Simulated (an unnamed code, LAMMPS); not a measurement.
# Hybrid functionals on glassy 56SiO2-26Al2O3-18BaO (mol %) (114 atoms), part 2 of 2

Aim: see how levels and forces of glassy 56SiO2-26Al2O3-18BaO (mol %) (114 atoms) change from semilocal to hybrid functionals, and at what cost.

unnamed code; Kohn-Sham DFT, PBE, PAW (set soft_2), plane waves.

The cell: 19 Si, 18 Al, 6 Ba and 71 O. The quench rate of 20 K/ps is many orders above laboratory rates. The starting topology of bonds comes from the classical model. The Brillouin zone is sampled at Γ only, in a cell whose shortest periodic width is 12 Å. No spin–orbit coupling is included.

So far. Step 8 (Functional PBEsol): Forces differ from the reference by 47 meV/Å r.m.s., 6.1 % of their size; the pressure by -3.1 GPa. Step 9 (Functional B3LYP): Forces differ from the reference by 153 meV/Å r.m.s., 20 % of their size; the pressure by -2.6 GPa and the gap by +1.8 eV. It took 3.6 min and 17 cycles; the reference's time can't be set against it, since the two runs asked for unlike analyses.

### 11. The reference in detail

The comparisons rest on this run, so its electronic structure is set out here.

Neighbours are counted within 2.08 Å (O-Si), 2.33 Å (O-Al), 3.48 Å (O-Ba).

Length of the force by element and coordination:

```csv
element,coordination,atoms,mean length of the force (eV/Å),spread,least,most
Al,all,18,0.866,0.337,0.361,1.44
Al,4,16,0.852,0.333,0.361,1.44
Al,5,2,0.974,0.351,0.623,1.32
Ba,all,6,0.614,0.0717,0.490,0.712
Ba,6,1,0.579,0,0.579,0.579
Ba,7,1,0.590,0,0.590,0.590
Ba,8,3,0.674,0.0299,0.639,0.712
Ba,10,1,0.490,0,0.490,0.490
O,all,71,1.38,0.549,0.426,3.31
O,2,22,1.11,0.339,0.426,1.76
O,3,43,1.51,0.585,0.563,3.31
O,4,6,1.45,0.542,0.589,2.04
Si,all,19,1.22,0.502,0.669,2.48
```

Löwdin charges by element and coordination (they lack the spilled electrons, 0.064 e an atom on average):

```csv
element,coordination,atoms,mean charge (e),spread,least,most
Al,all,18,1.32,0.0343,1.23,1.37
Al,4,16,1.32,0.0358,1.23,1.37
Al,5,2,1.34,0.0037,1.34,1.34
Ba,all,6,1.92,0.0173,1.89,1.94
Ba,6,1,1.89,0,1.89,1.89
Ba,7,1,1.90,0,1.90,1.90
Ba,8,3,1.93,0.0095,1.92,1.94
Ba,10,1,1.93,0,1.93,1.93
O,all,71,-0.858,0.0462,-1.04,-0.782
O,2,22,-0.833,0.029,-0.897,-0.782
O,3,43,-0.865,0.0458,-1.04,-0.793
O,4,6,-0.904,0.0491,-0.952,-0.809
Si,all,19,1.73,0.0258,1.68,1.78
```

States in the cell by windows of 1 eV, zero at the Fermi level; the larger projections on atomic orbitals stand beside the total:

```csv
from (eV),to (eV),total,O p,Ba p
-18,-17,4.5,0.0,0.0
-17,-15,0.0,0.0,0.0
-15,-14,10.0,0.1,9.8
-14,-13,16.0,0.3,15.3
-13,-12,9.9,0.4,9.3
-12,-11,0.9,0.6,0.0
-11,-10,11.1,7.5,0.0
-10,-9,14.4,10.1,0.1
-9,-8,25.0,18.7,0.1
-8,-7,41.8,32.2,0.1
-7,-6,46.9,37.4,0.1
-6,-5,64.1,55.0,0.2
-5,-4,79.1,72.2,0.3
-4,-3,79.2,74.8,0.2
-3,-2,58.9,56.4,0.1
-2,-1,4.5,4.3,0.0
-1,1,0.0,0.0,0.0
1,2,2.0,0.1,0.0
2,3,10.3,0.4,0.0
3,4,26.1,1.2,0.0
4,5,32.7,1.9,0.0
```

The curve was stored every 0.100 eV, coarse against its broadening of 0.08 eV, so these counts are rough.

Between -26 and -18 eV lie 138 more states.

The levels nearest the highest filled one (over half full), pooled over k-points and spins:

```csv
level less the highest filled one (eV),occupation
-0.642,2
-0.641,2
-0.611,2
-0.590,2
-0.316,2
0,2
3.03,0
3.71,0
3.77,0
3.80,0
4.24,0
4.32,0
```

Valence density in the bc plane at fractional x = 0.532, with atoms of Si and Al and Ba and O within 0.2 Å of it. It is the smooth field of the valence electrons, not physical close to the nuclei.

Values in e/Å³, 13 rows by 16 columns, each cell a mean:
```
0.6 0.6 0.2 0.1 0.1 0.1 0.1 0.3 0.3 0.1 0.0 0.1 0.4 0.4 0.1 0.2
1.0 1.1 0.5 0.1 0.1 0.2 0.3 0.3 0.3 0.4 0.3 0.3 1.4 1.3 0.2 0.6
1.0 0.9 0.3 0.0 0.1 1.3 3.0 0.8 0.5 2.8 2.3 0.4 0.4 0.3 0.1 0.3
0.1 0.1 0.0 0.0 0.0 0.4 0.9 0.3 0.2 0.6 0.6 0.3 0.3 0.2 0.0 0.0
0.9 1.4 0.2 0.1 0.1 0.1 0.1 0.0 0.1 0.1 0.1 0.1 0.1 0.1 0.0 0.1
1.5 2.2 0.3 0.2 0.9 1.0 0.2 0.3 2.7 2.4 0.2 0.1 0.2 0.2 0.1 0.2
0.3 0.2 0.1 0.1 0.6 0.8 0.2 0.3 2.5 2.1 0.2 0.2 1.4 2.4 0.4 0.1
2.9 0.5 0.1 0.0 0.1 0.1 0.1 0.1 0.1 0.1 0.1 0.2 0.7 0.9 0.3 1.2
3.6 0.7 0.1 0.0 0.0 0.1 0.1 0.1 0.0 0.0 0.1 0.4 0.6 0.2 0.1 1.3
0.2 0.2 0.3 0.4 0.1 0.0 0.1 0.1 0.0 0.0 0.1 0.4 0.5 0.2 0.1 0.1
0.7 0.1 0.6 1.1 0.3 0.2 0.8 0.6 0.1 0.2 0.9 0.4 0.1 0.1 0.3 1.7
1.8 0.1 0.1 0.3 0.1 0.3 1.3 1.0 0.2 1.0 5.3 1.8 0.1 0.0 0.8 4.8
0.2 0.0 0.1 0.1 0.1 0.1 0.1 0.2 0.1 0.3 0.8 0.3 0.0 0.0 0.1 0.4
```
Columns run along b (11.5 Å), rows up along c (11.5 Å). Atoms in or near the plane, at fractional coordinates: Si at (0.75, 0.77), Al at (0.42, 0.45), Al at (0.28, 0.08), Ba at (0.05, 0.86), O at (0.65, 0.11), O at (0.55, 0.53), O at (0.97, 0.12), O at (0.01, 0.37).

Electrostatic potential energy in the bc plane at fractional x = 0.532, with atoms of Si and Al and Ba and O within 0.2 Å of it. With pseudopotentials it is smooth inside the atoms' cores, unlike the true potential.

Values in eV, 13 rows by 16 columns, each cell a mean:
```
-11 -10   4   8   8   9  11  10   9  10  11  11   8   8   9   2
-33 -32  -7   7  10  10   7  -2  -1   6   7   4  -9  -5   7 -11
-21 -20   0   8   9  -3 -24 -20 -17 -23 -18 -27 -30  -1   6  -2
  6   6   8   9  10   8   1   4   4   4   2 -17 -20   2   8   8
  1  -4   8   8  10  11  11  11  11  10   8   6   7   9   8   8
 -9 -13   7   8   1   1   7   8 -14 -12   6   7   9   7  -1  -5
 -3   8   8   9   5  -2  -6  -6 -15  -9   7   7  -5 -18  -8  -8
-17   6   9   9   9   1  -6  -7   6  11   9   3  -6  -3   4  -8
-21   0   6  10  11  10   6   7  10  11   9  -4 -25  -4   8  -2
  6   2   6  10  11  11  11  11  11  10  10   5   2   6  10  10
  3   9   8   0   5   7   4   6   9   9   1   7   9  10   8  -7
 -7  11  10  -2  -4  -6  -5  -1   2  -3 -32  -7  10  10   3 -28
  8   8   8  -1  -5  -3   8   8   4   6   4  10  11  10  10   7
```
Columns run along b (11.5 Å; values clipped at the 3rd and 97th percentile), rows up along c (11.5 Å). Atoms in or near the plane, at fractional coordinates: Si at (0.75, 0.77), Al at (0.42, 0.45), Al at (0.28, 0.08), Ba at (0.05, 0.86), O at (0.65, 0.11), O at (0.55, 0.53), O at (0.97, 0.12), O at (0.01, 0.37).

Mean Löwdin charges: Al +1.32, Ba +1.92, O -0.86, Si +1.73 e (they miss 1.2 % of the electrons, so they add up to more than the cell's charge).

### 12. Structure statistics

Bonds and neighbours are counted at the geometry of the runs.

Density 3.22 g/cm³, 13.48 Å³ an atom.

g(r), total and by pair (bins of 0.2 Å):

```csv
r (Å),total,O-O,O-Si,O-Al,O-Ba,Si-Si,Si-Al
1.50,1.18,0.00,5.70,0.00,0.00,0.00,0.00
1.70,3.49,0.00,7.65,9.67,0.00,0.00,0.00
1.90,0.27,0.00,0.00,1.38,0.00,0.00,0.00
2.10,0.06,0.00,0.00,0.32,0.00,0.00,0.00
2.30,0.02,0.04,0.00,0.00,0.00,0.00,0.00
2.50,0.80,1.88,0.00,0.22,0.45,0.00,0.00
2.70,1.62,3.73,0.06,0.13,1.51,0.00,0.48
2.90,1.20,1.94,0.22,0.17,2.20,0.38,3.32
3.10,1.10,0.93,0.28,0.59,2.39,3.52,3.69
3.30,0.79,0.53,0.66,0.96,0.92,0.96,2.53
3.50,0.73,0.57,1.04,0.79,0.58,0.00,0.00
3.70,1.10,0.64,1.52,1.79,0.42,0.24,0.26
3.90,1.03,0.52,1.64,1.53,1.03,0.91,0.69
4.10,1.13,0.61,1.91,1.42,0.67,0.59,1.27
4.30,1.23,0.75,1.53,1.96,1.17,0.37,1.44
4.50,1.01,1.01,0.92,1.09,1.13,1.02,1.06
4.70,0.97,1.14,0.53,0.82,1.48,1.39,1.05
4.90,1.00,1.56,0.51,0.44,1.55,0.85,0.83
5.10,1.00,1.40,0.60,0.55,1.26,1.43,1.25
5.30,1.04,1.34,0.89,0.65,0.97,2.04,0.95
5.50,0.95,0.98,1.06,0.79,0.66,1.45,0.77
5.70,0.93,0.90,1.03,1.00,0.93,0.52,0.93
```

Bonds by pair of elements; cutoffs follow the first minimum of g(r), held within bounds set by covalent radii, and pairs that aren't listed don't count as bonded:

```csv
pair A-B,cutoff (Å),bonds,mean length (Å),spread (Å),shortest (Å),B about A,A about B
O-Si,2.08,76,1.61,0.033,1.54,1.07,4
O-Al,2.33,74,1.77,0.093,1.65,1.04,4.11
O-Ba,3.48,47,3.01,0.214,2.52,0.662,7.83
```

How many atoms have how many bonded neighbours:

```csv
element,mean,2,3,4,5,6,7,8,10
Al,4.11,0,0,16,2,0,0,0,0
Ba,7.83,0,0,0,0,1,1,3,1
O,2.77,22,43,6,0,0,0,0,0
Si,4,0,0,19,0,0,0,0,0
```

Oxygen atoms by the number of network formers (Si, P, Ge, B, Al, As, Ga) bound to them:

```csv
network formers bound to O,O atoms,per cent
0,0,0
1,1,1.4
2,61,85.9
3,9,12.7
```

Network units: each former by its oxygen neighbours and how many of them bridge to another former:

```csv
former,O neighbours,bridging O,atoms
Si,4,3,1
Si,4,4,18
Al,4,4,16
Al,5,5,2
```

Rings of the network by King's shortest-path rule, up to 12 atoms, one path for each pair of neighbours; H, halogens, alkali and alkaline-earth atoms are left out, and the last column divides by all other atoms, bonded or not:

```csv
ring size (atoms),rings,per network atom
4,1,0.009
6,6,0.056
8,16,0.148
10,22,0.204
12,31,0.287
```

By these cutoffs 89 % of Al atoms have 4, 50 % of Ba atoms have 8, 61 % of O atoms have 3 and all Si atoms have 4 bonded neighbours. 86 % of the oxygens bridge two formers (Si and Al) and 1 % are non-bridging; 13 % join three. The commonest Si unit has 4 oxygens, 4 of them shared with other formers (18 of 19 atoms). Rings of 12 atoms are the most common (41 % of those counted); sizes run from 4 to 12, where the search stops.

Local excerpt of 13 atoms (numbers count through the whole input) about O99, which has 4 bonded neighbours where the commonest count for O is 3; x, y, z are measured from there.

```csv
atom,x,y,z,distance (Å),bonds,Löwdin charge (e),Fx,Fy,Fz (eV/Å)
O99,0.00,0.00,0.00,0.00,4,-0.95,-0.50,0.23,0.20
Al24,0.87,-1.34,0.67,1.73,4,1.27,0.66,-0.09,-1.28
Al25,-0.39,1.33,-1.04,1.73,4,1.23,-0.25,0.51,-0.73
O46,-1.87,0.91,-1.82,2.76,3,-0.88,0.03,-1.18,0.94
O104,2.63,-0.87,0.13,2.77,3,-0.85,0.02,1.33,2.75
O69,0.90,1.51,-2.25,2.86,3,-0.86,0.29,0.11,1.50
O50,-0.20,-2.78,0.65,2.87,4,-0.95,-0.81,0.83,1.41
O60,-0.53,2.84,-0.10,2.89,3,-0.94,1.35,-0.74,0.25
O47,1.44,-1.88,-1.67,2.90,2,-0.82,-1.19,-0.31,0.20
O102,1.10,-1.24,2.39,2.91,3,-0.88,-0.13,-1.62,-0.30
O79,-0.18,0.92,2.81,2.96,3,-0.81,0.34,-0.40,-1.55
Ba42,-2.41,-1.63,-0.61,2.98,8,1.94,0.62,0.08,-0.25
Ba39,2.07,2.06,0.60,2.98,8,1.92,-0.18,0.51,-0.47
```

The column of bonds counts only the pairs O-Si within 2.08 Å, O-Al within 2.33 Å, O-Ba within 3.48 Å; other neighbours, such as metal atoms beside each other in a compound, aren't counted, and periodic images can show an atom twice.

### 13. Results

| Property | Result |
| --- | --- |
| free energy per atom | -858.6274 eV/atom |
| pressure | 7.614 GPa |
| r.m.s. force component | 0.7799 eV/Å |
| gap (highest filled to lowest empty level) | 3.029 eV |
| wall time of the 7 DFT runs | 12 min |

**Reading.** In order of size, the gap is 2.88 eV (LDA), 3.03 eV (PBE), 3.03 eV (PBEsol), 3.52 eV (r2SCAN), 4.53 eV (HSE06), 4.81 eV (B3LYP) and 5.30 eV (PBE0). Among the changes of functional, dispersion, potentials or spin set against this reference, functional PBE0 moves the forces most, by 157 meV/Å r.m.s. (20 %). The gap changes by +1.50 eV with HSE06.

Between filled and empty levels lie 3.03 eV (at Γ alone); a semilocal functional tends to put such gaps too low. In a disordered cell it changes from sample to sample, and tail or defect levels can set it. By these cutoffs 89 % of Al atoms have 4, 50 % of Ba atoms have 8, 61 % of O atoms have 3 and all Si atoms have 4 bonded neighbours. 86 % of the oxygens bridge two formers (Si and Al) and 1 % are non-bridging; 13 % join three.

Caveats: The geometry was minimised with a classical potential after classical dynamics and isn't relaxed at this level: its force components are 0.78 eV/Å r.m.s. The stress is far from hydrostatic: its diagonal is 7.8, 6.0, 9.1 GPa, compression counted positive. The pressure of 7.6 GPa belongs to a cell and atoms that aren't relaxed at this level.

Measured cost of this study's runs, whether or not they are used above (Ba6Al18Si19O71, 114 atoms), on shared hosts:

| program | run | level | k-mesh | cutoff | hardware | wall time |
| --- | --- | --- | --- | --- | --- | --- |
| unnamed code | SCF and DOS | PBE | 1×1×1 | 420 eV | 4 threads of Intel Xeon 6975P-C (Granite Rapids) | 14 s |
| unnamed code | SCF and DOS | HSE06 | 1×1×1 | 420 eV | 4 threads of Intel Xeon 6975P-C (Granite Rapids) | 3.9 min |
| unnamed code | SCF and DOS | r2SCAN | 1×1×1 | 500 eV | 4 threads of Intel Xeon 6975P-C (Granite Rapids) | 33 s |
| unnamed code | SCF and DOS | LDA | 1×1×1 | 420 eV | 4 threads of Intel Xeon 6975P-C (Granite Rapids) | 12 s |
| unnamed code | SCF and DOS | PBE0 | 1×1×1 | 420 eV | 4 threads of Intel Xeon 6975P-C (Granite Rapids) | 3.7 min |
| unnamed code | SCF and DOS | PBEsol | 1×1×1 | 420 eV | 4 threads of Intel Xeon 6975P-C (Granite Rapids) | 14 s |
| unnamed code | SCF and DOS | B3LYP | 1×1×1 | 420 eV | 4 threads of Intel Xeon 6975P-C (Granite Rapids) | 3.6 min |

[Logs are printed without paths, hosts, clocks, repeated set-up lines and the standing remarks that a program may print on its own settings, such as how far it seeks lower states.]

[Hosts, paths, dates, database ids (printed as entryN), source tags and the programs' standing remarks are cut or masked in the printed files.]
